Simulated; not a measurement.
# Y on Al(100): change of the work function, part 2 of 5

Wanted: Δφ(θ) for Y/Al(100), starting from the hollow site.

Plane-wave DFT, PBE, built-in PAW (the session's first sound run).

So far, work function, upper face (eV): step 2 (the clean slab) 4.32.

**3. The covered slab, k-mesh 4×4×1, coverage 0.111 ML**

System of this step: YAl36 (Y/Al(100)). The cell holds 37 atoms: 36 Al and 1 Y. Cell: a = 8.591 Å, b = 8.591 Å, c = 26.768 Å, α = 90.0°, β = 90.0°, γ = 90.0°. Vacuum lies along c.

The clean slab as it ended is repeated in the plane and the adsorbate is set on one face; the cell's size fixes the coverage, and the k-mesh shrinks with it to keep the sampling density about even. Adsorbate and upper layers relax, since the dipole depends on the height.

input.yaml reads:

```yaml
crystal:
  lattice:
    - [8.5913473914, 0.0, 0.0]
    - [0.0, 8.5913473914, 0.0]
    - [0.0, 0.0, 26.7678114554]
  atoms:
    - { symbol: Al, position: [0.1666666667, 0.1666666667, 0.3362247233] }
    - { symbol: Al, position: [0.0, 0.0, 0.411875286] }
    - { symbol: Al, position: [0.1666666667, 0.1666666667, 0.4905099232] }
    - { symbol: Al, position: [0.0, 0.0, 0.5680704416] }
    - { symbol: Al, position: [0.1666666667, 0.5, 0.3362247233] }
    - { symbol: Al, position: [0.0, 0.3333333333, 0.411875286] }
    - { symbol: Al, position: [0.1666666667, 0.5, 0.4905099232] }
    - { symbol: Al, position: [0.0, 0.3333333333, 0.5680704416] }
    - { symbol: Al, position: [0.1666666667, 0.8333333333, 0.3362247233] }
    - { symbol: Al, position: [0.0, 0.6666666667, 0.411875286] }
    - { symbol: Al, position: [0.1666666667, 0.8333333333, 0.4905099232] }
    - { symbol: Al, position: [0.0, 0.6666666667, 0.5680704416] }
    - { symbol: Al, position: [0.5, 0.1666666667, 0.3362247233] }
    - { symbol: Al, position: [0.3333333333, 0.0, 0.411875286] }
    - { symbol: Al, position: [0.5, 0.1666666667, 0.4905099232] }
    - { symbol: Al, position: [0.3333333333, 0.0, 0.5680704416] }
    - { symbol: Al, position: [0.5, 0.5, 0.3362247233] }
    - { symbol: Al, position: [0.3333333333, 0.3333333333, 0.411875286] }
    - { symbol: Al, position: [0.5, 0.5, 0.4905099232] }
    - { symbol: Al, position: [0.3333333333, 0.3333333333, 0.5680704416] }
    - { symbol: Al, position: [0.5, 0.8333333333, 0.3362247233] }
    - { symbol: Al, position: [0.3333333333, 0.6666666667, 0.411875286] }
    - { symbol: Al, position: [0.5, 0.8333333333, 0.4905099232] }
    - { symbol: Al, position: [0.3333333333, 0.6666666667, 0.5680704416] }
    - { symbol: Al, position: [0.8333333333, 0.1666666667, 0.3362247233] }
    - { symbol: Al, position: [0.6666666667, 0.0, 0.411875286] }
    - { symbol: Al, position: [0.8333333333, 0.1666666667, 0.4905099232] }
    - { symbol: Al, position: [0.6666666667, 0.0, 0.5680704416] }
    - { symbol: Al, position: [0.8333333333, 0.5, 0.3362247233] }
    - { symbol: Al, position: [0.6666666667, 0.3333333333, 0.411875286] }
    - { symbol: Al, position: [0.8333333333, 0.5, 0.4905099232] }
    - { symbol: Al, position: [0.6666666667, 0.3333333333, 0.5680704416] }
    - { symbol: Al, position: [0.8333333333, 0.8333333333, 0.3362247233] }
    - { symbol: Al, position: [0.6666666667, 0.6666666667, 0.411875286] }
    - { symbol: Al, position: [0.8333333333, 0.8333333333, 0.4905099232] }
    - { symbol: Al, position: [0.6666666667, 0.6666666667, 0.5680704416] }
    - { symbol: "Y", position: [0.1666666667, 0.1666666667, 0.6637752767] }
kpoints:
  mp_grid: { grid: [4, 4, 1] }
hamiltonian:
  xc: pbe
scf:
  occupations: { method: fermi_dirac, width: 0.1 }
  convergence: { dr2_threshold: 1.0e-08 }
efield:
  axis: 3
  dipole_correction: true
  ramp_position: 0.97
  ramp_width: 0.06
relax:
  f_tol: 0.02
  max_steps: 60
  constraints:
    - { sites: [0, 1, 4, 5, 8, 9, 12, 13, 16, 17, 20, 21, 24, 25, 28, 29, 32, 33] }
output:
  bader: true
  write_potential: true
  write_density: true
  volumetric_format: npy
```

Launch:

```sh
dft run input.yaml --threads 4 --pin off --max-ram 6144MiB --backend cpu --events-out ev --progress --plain --runs-dir out
```

Numbers of over 12 decimals in the logs are rounded to 6 here.

The program printed:

```text
[...]
Crystal: 37 atoms, lattice volume = 1975.766 Å³
Basis set: ecut = 420 eV, 38641 PW (Γ), exchange–correlation on 120×120×360 points (8 copies of the dense FFT grid, shifted against one another)
Bands: 97, of which v1, the nominal top of the filled ones, is band 60 counted from 1 (59 counted from 0)
Symmetry: 8 space group operations
[...]
k-points: 6 of 16
[...]
SCF iter   1: F=—  HF=-23189.114934 eV  |F-HF|=—  |Δ(HF+E_count)|=         —  Δρ=1.35e-3  dr2=2.50e-1  ethr=1.77e-3  p=0.498 e·Å  D=4.56e-2 V/Å  ΔV_dip=-1.22 eV  dr2_dipole=1.78e-3  V_vac-E_F(+/−)=2.94/4.16 eV  ⟨swp⟩=18.0  Hψ=4224  notcnv=0  defer=4
[...]
SCF iter  10: F=-23189.119499 eV  HF=-23189.119499 eV  |F-HF|=1.51e-9  |Δ(HF+E_count)|=   1.72e-8  Δρ=1.80e-7  dr2=4.39e-9  ethr=8.40e-12  p=0.547 e·Å  D=5.01e-2 V/Å  ΔV_dip=-1.34 eV  dr2_dipole=7.21e-10  V_vac-E_F(+/−)=2.97/4.31 eV  ⟨swp⟩=10.2  Hψ=3623  notcnv=0
SCF 1 converged in 10 iterations: F = -23189.119499 eV  dr2 = 4.39e-9
[...]
relax step   1: F+E_penalty+E_count = -23189.11949853 eV  Δ(F+E_penalty+E_count) = +0.000e0 eV  max|allowed force component| = 1.866e0 eV/Å  Δτ_max = 0.0000 Å  (10 SCF iters, accepted)
[...]
SCF iter   9: F=-23189.464056 eV  HF=-23189.464056 eV  |F-HF|=6.16e-9  |Δ(HF+E_count)|=   3.83e-8  Δρ=3.00e-7  dr2=6.24e-9  ethr=8.40e-12  p=0.629 e·Å  D=5.76e-2 V/Å  ΔV_dip=-1.54 eV  dr2_dipole=8.64e-10  V_vac-E_F(+/−)=2.76/4.30 eV  ⟨swp⟩=11.3  Hψ=3966  notcnv=0
SCF 2 converged in 9 iterations: F = -23189.464056 eV  dr2 = 6.24e-9
relax step   2: F+E_penalty+E_count = -23189.46405574 eV  Δ(F+E_penalty+E_count) = -3.446e-1 eV  max|allowed force component| = 1.351e0 eV/Å  Δτ_max = 0.1981 Å  (9 SCF iters, accepted)
SCF iter   1: F=—  HF=-23189.687865 eV  |F-HF|=—  |Δ(HF+E_count)|=         —  Δρ=2.20e-3  dr2=2.42e-1  ethr=1.55e-3  p=0.629 e·Å  D=5.76e-2 V/Å  ΔV_dip=-1.54 eV  dr2_dipole=1.60e-2  V_vac-E_F(+/−)=2.78/4.33 eV  ⟨swp⟩=4.0  Hψ=1468  notcnv=0  defer=4
[...]
SCF iter   9: F=-23189.653547 eV  HF=-23189.653547 eV  |F-HF|=3.58e-9  |Δ(HF+E_count)|=   9.65e-9  Δρ=2.60e-7  dr2=3.31e-9  ethr=8.40e-12  p=0.677 e·Å  D=6.20e-2 V/Å  ΔV_dip=-1.66 eV  dr2_dipole=8.24e-11  V_vac-E_F(+/−)=2.64/4.31 eV  ⟨swp⟩=10.3  Hψ=3662  notcnv=0
SCF 3 converged in 9 iterations: F = -23189.653547 eV  dr2 = 3.31e-9
relax step   3: F+E_penalty+E_count = -23189.65354735 eV  Δ(F+E_penalty+E_count) = -1.895e-1 eV  max|allowed force component| = 4.176e-1 eV/Å  Δτ_max = 0.1948 Å  (9 SCF iters, accepted)
[...]
relax step   4: F+E_penalty+E_count = -23189.77010648 eV  Δ(F+E_penalty+E_count) = -1.166e-1 eV  max|allowed force component| = 5.200e-2 eV/Å  Δτ_max = 0.1948 Å  (9 SCF iters, accepted)
[...]
relax step   5: F+E_penalty+E_count = -23189.78791865 eV  Δ(F+E_penalty+E_count) = -1.781e-2 eV  max|allowed force component| = 6.676e-2 eV/Å  Δτ_max = 0.0881 Å  (9 SCF iters, accepted)
SCF iter   1: F=—  HF=-23189.788246 eV  |F-HF|=—  |Δ(HF+E_count)|=         —  Δρ=1.90e-4  dr2=1.16e-2  ethr=6.53e-5  p=0.659 e·Å  D=6.04e-2 V/Å  ΔV_dip=-1.62 eV  dr2_dipole=2.50e-3  V_vac-E_F(+/−)=2.70/4.31 eV  ⟨swp⟩=2.8  Hψ=1193  notcnv=0  defer=15
[...]
SCF iter   7: F=-23189.788777 eV  HF=-23189.788777 eV  |F-HF|=3.36e-9  |Δ(HF+E_count)|=   3.03e-8  Δρ=1.80e-7  dr2=1.69e-9  ethr=8.40e-12  p=0.658 e·Å  D=6.03e-2 V/Å  ΔV_dip=-1.61 eV  dr2_dipole=1.47e-10  V_vac-E_F(+/−)=2.70/4.31 eV  ⟨swp⟩=10.3  Hψ=3570  notcnv=0
SCF 6 converged in 7 iterations: F = -23189.788777 eV  dr2 = 1.69e-9
relax step   6: F+E_penalty+E_count = -23189.78877739 eV  Δ(F+E_penalty+E_count) = -8.587e-4 eV  max|allowed force component| = 8.524e-3 eV/Å  Δτ_max = 0.0094 Å  (7 SCF iters, accepted)
NSCF: frozen V_eff on 6 k-points
the band table was solved once a step of the walk had ended and its energy, with any forces and stress, was formed, with the checks that follow a solve (3682 applications of the Hamiltonian). They found nothing against the state; the energy, forces and stress were not computed again (output.eigenvalues in the input reference)
[...]
SCF converged after 7 iterations
Free energy (F): -23189.788777 eV
[...]
Internal energy: -23189.178098 eV  (E = F + TS)
E sigma→0 (E₀):  -23189.483438 eV
Entropy (-TS):   -0.610679 eV (-16.505 meV/atom)
Fermi energy:    0.190815 eV
Dipole field:    D = 0.060306 V/Å  (p = 0.658462 e·Å, saw-weighted, corrected)
Work function:   Φ+ = 2.6993 eV   Φ− = 4.3136 eV
[...]
--- Forces (eV/Å), atoms counted from 1 ---
  atom   1  Al    -0.00000000     0.00000000    -0.04542048
  atom   2  Al    -0.02113895    -0.02113895     0.12749091
  atom   3  Al    -0.00000000     0.00000000    -0.00032697
  atom   4  Al     0.00059691     0.00059691     0.00375641
  atom   5  Al     0.00000000     0.04216937    -0.06947952
  atom   6  Al    -0.02113895     0.02113895     0.12749091
  atom   7  Al     0.00000000    -0.00041902    -0.00042371
  atom   8  Al     0.00059691    -0.00059691     0.00375641
  atom   9  Al     0.00000000    -0.04216937    -0.06947952
  atom  10  Al    -0.01396831     0.00000000     0.05899869
  atom  11  Al     0.00000000     0.00041902    -0.00042371
  atom  12  Al    -0.00219860     0.00000000     0.00116046
  atom  13  Al     0.04216937     0.00000000    -0.06947952
  atom  14  Al     0.02113895    -0.02113895     0.12749091
  atom  15  Al    -0.00041902     0.00000000    -0.00042371
  atom  16  Al    -0.00059691     0.00059691     0.00375641
  atom  17  Al     0.01237742     0.01237742    -0.10065437
  atom  18  Al     0.02113895     0.02113895     0.12749091
  atom  19  Al     0.00000479     0.00000479    -0.00140472
  atom  20  Al    -0.00059691    -0.00059691     0.00375641
  atom  21  Al     0.01237742    -0.01237742    -0.10065437
  atom  22  Al     0.01396831     0.00000000     0.05899869
  atom  23  Al     0.00000479    -0.00000479    -0.00140472
  atom  24  Al     0.00219860     0.00000000     0.00116046
  atom  25  Al    -0.04216937     0.00000000    -0.06947952
  atom  26  Al     0.00000000    -0.01396831     0.05899869
  atom  27  Al     0.00041902     0.00000000    -0.00042371
  atom  28  Al     0.00000000    -0.00219860     0.00116046
  atom  29  Al    -0.01237742     0.01237742    -0.10065437
  atom  30  Al     0.00000000     0.01396831     0.05899869
  atom  31  Al    -0.00000479     0.00000479    -0.00140472
  atom  32  Al     0.00000000     0.00219860     0.00116046
  atom  33  Al    -0.01237742    -0.01237742    -0.10065437
  atom  34  Al    -0.00000000     0.00000000    -0.02436292
  atom  35  Al    -0.00000479    -0.00000479    -0.00140472
  atom  36  Al     0.00000000     0.00000000     0.00085260
  atom  37  Y     -0.00000000     0.00000000    -0.00852398
  max |Σ_I F_I| component: 5.15e-6 eV/Å
--- Band table (eV; the first three rows and the last of 6) ---
  k-point 0: bands = [... 56 lower, -0.1265, -0.1058, -0.0141, -0.0141, -0.0060, 0.0022, 0.0952, 0.0952, ... 33 higher]
  k-point 1: bands = [... 56 lower, -0.0719, -0.0062, 0.1974, 0.2339, 0.5363, 0.5497, 0.5769, 0.6205, ... 33 higher]
  k-point 2: bands = [... 56 lower, -0.0098, 0.0786, 0.2326, 0.2444, 0.2771, 0.4859, 0.7779, 0.8668, ... 33 higher]
  k-point 5: bands = [... 56 lower, 0.1796, 0.3389, 0.3660, 0.5222, 0.5231, 0.6494, 0.6494, 0.6563, ... 33 higher]
--- Relaxed structure (6 steps of the walk, 6 accepted, 0 SCFs on fresh bases) ---
  F+E_penalty+E_count = -23189.78877739 eV   max|allowed force component| = 8.524e-3 eV/Å
  atoms:
    - { symbol: Al, position: [0.166667, 0.166667, 0.3362247233] }
    - { symbol: Al, position: [1.6666659794015235e-11, 1.6666659794015235e-11, 0.411875] }
    - { symbol: Al, position: [0.166667, 0.166667, 0.489978] }
    - { symbol: Al, position: [-0.00806752, -0.00806752, 0.562859] }
    - { symbol: Al, position: [0.166667, 0.500000, 0.3362247233] }
    - { symbol: Al, position: [1.6666659794015235e-11, 0.333333, 0.411875] }
    - { symbol: Al, position: [0.166667, 0.500890, 0.486902] }
    - { symbol: Al, position: [-0.00806752, 0.341401, 0.562859] }
    - { symbol: Al, position: [0.166667, 0.833333, 0.3362247233] }
    - { symbol: Al, position: [1.6666659794015235e-11, 0.666667, 0.411875] }
    - { symbol: Al, position: [0.166667, 0.832443, 0.486902] }
    - { symbol: Al, position: [0.000626189, 0.666667, 0.563769] }
    - { symbol: Al, position: [0.500000, 0.166667, 0.3362247233] }
    - { symbol: Al, position: [0.333333, 1.6666659794015235e-11, 0.411875] }
    - { symbol: Al, position: [0.500890, 0.166667, 0.486902] }
    - { symbol: Al, position: [0.341401, -0.00806752, 0.562859] }
    - { symbol: Al, position: [0.500000, 0.500000, 0.3362247233] }
    - { symbol: Al, position: [0.333333, 0.333333, 0.411875] }
    - { symbol: Al, position: [0.501037, 0.501037, 0.486922] }
    - { symbol: Al, position: [0.341401, 0.341401, 0.562859] }
    - { symbol: Al, position: [0.500000, 0.833333, 0.3362247233] }
    - { symbol: Al, position: [0.333333, 0.666667, 0.411875] }
    - { symbol: Al, position: [0.501037, 0.832296, 0.486922] }
    - { symbol: Al, position: [0.332707, 0.666667, 0.563769] }
    - { symbol: Al, position: [0.833333, 0.166667, 0.3362247233] }
    - { symbol: Al, position: [0.666667, 1.6666659794015235e-11, 0.411875] }
    - { symbol: Al, position: [0.832443, 0.166667, 0.486902] }
    - { symbol: Al, position: [0.666667, 0.000626189, 0.563769] }
    - { symbol: Al, position: [0.833333, 0.500000, 0.3362247233] }
    - { symbol: Al, position: [0.666667, 0.333333, 0.411875] }
    - { symbol: Al, position: [0.832296, 0.501037, 0.486922] }
    - { symbol: Al, position: [0.666667, 0.332707, 0.563769] }
    - { symbol: Al, position: [0.833333, 0.833333, 0.3362247233] }
    - { symbol: Al, position: [0.666667, 0.666667, 0.411875] }
    - { symbol: Al, position: [0.832296, 0.832296, 0.486922] }
    - { symbol: Al, position: [0.666667, 0.666667, 0.563929] }
    - { symbol: Y, position: [0.166667, 0.166667, 0.638375] }
--- Bader charges: 37 sites ---
  site symbol  charge [e]  shift [e]
     0     Al      0.0472     0.0000
     1     Al     -0.0117     0.0000
     2     Al     -0.0233     0.0000
     3     Al     -0.1786     0.0003
     4     Al      0.0219     0.0000
     5     Al     -0.0117     0.0000
     6     Al     -0.0473     0.0000
     7     Al     -0.1786     0.0003
     8     Al      0.0219     0.0000
     9     Al     -0.0132     0.0000
    10     Al     -0.0473     0.0000
    11     Al     -0.0422     0.0003
    12     Al      0.0219     0.0000
    13     Al     -0.0117     0.0000
    14     Al     -0.0473     0.0000
    15     Al     -0.1786     0.0003
    16     Al      0.0159     0.0000
    17     Al     -0.0117     0.0000
    18     Al     -0.0083     0.0000
    19     Al     -0.1786     0.0003
    20     Al      0.0159     0.0000
    21     Al     -0.0132     0.0000
    22     Al     -0.0083     0.0000
    23     Al     -0.0422     0.0003
    24     Al      0.0219     0.0000
    25     Al     -0.0132     0.0000
    26     Al     -0.0473     0.0000
    27     Al     -0.0422     0.0003
    28     Al      0.0159     0.0000
    29     Al     -0.0132     0.0000
    30     Al     -0.0083     0.0000
    31     Al     -0.0422     0.0003
    32     Al      0.0159     0.0000
    33     Al     -0.0166     0.0000
    34     Al     -0.0083     0.0000
    35     Al      0.0014     0.0000
    36      Y      1.0456     0.0000
  estimated error of the sums over rays = 3.4e-4 e
```

Wall time 5.4 min (4 threads of AMD EPYC 7R43, shared host); peak memory 3.8 GiB; 21 min of CPU time.

Relaxation path:

| step | energy less that of the first step (eV) | largest force component (eV/Å) |
| --- | --- | --- |
| 1 | 0.0000 | 1.8655 |
| 2 | -0.3446 | 1.3505 |
| 3 | -0.5340 | 0.4176 |
| 4 | -0.6506 | 0.0520 |
| 5 | -0.6684 | 0.0668 |
| 6 | -0.6693 | 0.0085 |

Forces are held to the 8 operations that the run works with; a distortion that breaks them can't arise in this run.

The atoms that moved most (Å):

| atom | dx | dy | dz | length |
| --- | --- | --- | --- | --- |
| Y37 | 0.000 | 0.000 | -0.680 | 0.680 |
| Al4 | -0.069 | -0.069 | -0.140 | 0.170 |
| Al16 | 0.069 | -0.069 | -0.140 | 0.170 |
| Al8 | -0.069 | 0.069 | -0.140 | 0.170 |
| Al20 | 0.069 | 0.069 | -0.140 | 0.170 |
| Al24 | -0.005 | 0.000 | -0.115 | 0.115 |
| Al32 | 0.000 | -0.005 | -0.115 | 0.115 |
| Al28 | 0.000 | 0.005 | -0.115 | 0.115 |

Final coordinates:

```
Al Y
1.0
     8.59135    0.00000    0.00000
     0.00000    8.59135    0.00000
     0.00000    0.00000   26.76781
Al Y
36 1
Direct
  0.16667 0.16667 0.33622
  0.00000 0.00000 0.41188
  0.16667 0.16667 0.48998
  0.99193 0.99193 0.56286
  0.16667 0.50000 0.33622
  0.00000 0.33333 0.41188
  0.16667 0.50089 0.48690
  0.99193 0.34140 0.56286
  0.16667 0.83333 0.33622
  0.00000 0.66667 0.41188
  0.16667 0.83244 0.48690
  0.00063 0.66667 0.56377
  0.50000 0.16667 0.33622
  0.33333 0.00000 0.41188
  0.50089 0.16667 0.48690
  0.34140 0.99193 0.56286
  0.50000 0.50000 0.33622
  0.33333 0.33333 0.41188
  0.50104 0.50104 0.48692
  0.34140 0.34140 0.56286
  0.50000 0.83333 0.33622
  0.33333 0.66667 0.41188
  0.50104 0.83230 0.48692
  0.33271 0.66667 0.56377
  0.83333 0.16667 0.33622
  0.66667 0.00000 0.41188
  0.83244 0.16667 0.48690
  0.66667 0.00063 0.56377
  0.83333 0.50000 0.33622
  0.66667 0.33333 0.41188
  0.83230 0.50104 0.48692
  0.66667 0.33271 0.56377
  0.83333 0.83333 0.33622
  0.66667 0.66667 0.41188
  0.83230 0.83230 0.48692
  0.66667 0.66667 0.56393
  0.16667 0.16667 0.63838
```

Numbers from this step:

| Item | Value |
| --- | --- |
| energy at zero smearing | -23189.4834 eV |
| work function, upper face | 2.699 eV |
| work function, lower face | 4.314 eV |
| dipole along the normal | 0.6585 e·Å |
| step between the vacuum levels | -1.614 eV |

Running mean over 2.025 Å of the planar mean; the ramp of the sawtooth is left out. The electron's electrostatic potential energy less the Fermi level by z:

z (Å), electron's electrostatic potential energy less the Fermi level (eV) and a bar from the least value:
```
      3.5       4.31 ##############################
      4.0       4.31 ##############################
      4.5       4.31 ##############################
      5.0       4.31 ##############################
      5.5       4.30 ##############################
      6.0       4.25 ##############################
      6.5       4.08 #############################
      7.0       3.52 ###########################
      7.5       1.90 ######################
      8.0      -0.49 ##############
      8.5      -2.80 ######
      9.0      -4.15 #
      9.5      -4.48 
     10.0      -4.54 
     10.5      -4.56 
     11.0      -4.56 
     11.5      -4.56 
     12.0      -4.57 
     12.5      -4.56 
     13.0      -4.54 
     13.5      -4.52 
     14.0      -4.50 
     14.5      -4.45 
     15.0      -4.27 #
     15.5      -3.38 ####
     16.0      -1.77 #########
     16.5      -0.13 ###############
     17.0       1.07 ###################
     17.5       1.49 ####################
     18.0       1.86 ######################
     18.5       2.29 #######################
     19.0       2.55 ########################
     19.5       2.64 ########################
     20.0       2.68 ########################
     20.5       2.69 #########################
     21.0       2.70 #########################
     21.5       2.70 #########################
     22.0       2.70 #########################
     22.5       2.70 #########################
     23.0       2.70 #########################
     23.5       2.70 #########################
```

The relaxation took 6 steps and lowered the energy by 0.67 eV; the largest force on the free atoms ends at 0.0085 eV/Å.

The covered face has 2.70 eV, -1.62 eV against the clean one; the bare back face has moved by -0.02 eV, a measure of how thin the slab is.

(Part 2 of 5 ends here.)

[Logs are printed without paths, hosts, clocks, repeated set-up lines and the standing remarks that a program may print on its own settings, such as how far it seeks lower states.]

[Hosts, paths, dates, database ids (printed as entryN), source tags and the programs' standing remarks are cut or masked in the printed files.]

[Maps of the electrostatic potential energy from the program leave out the sawtooth potential of an applied field or a dipole correction, so their vacuum need not be flat; planar profiles and work functions include it.]
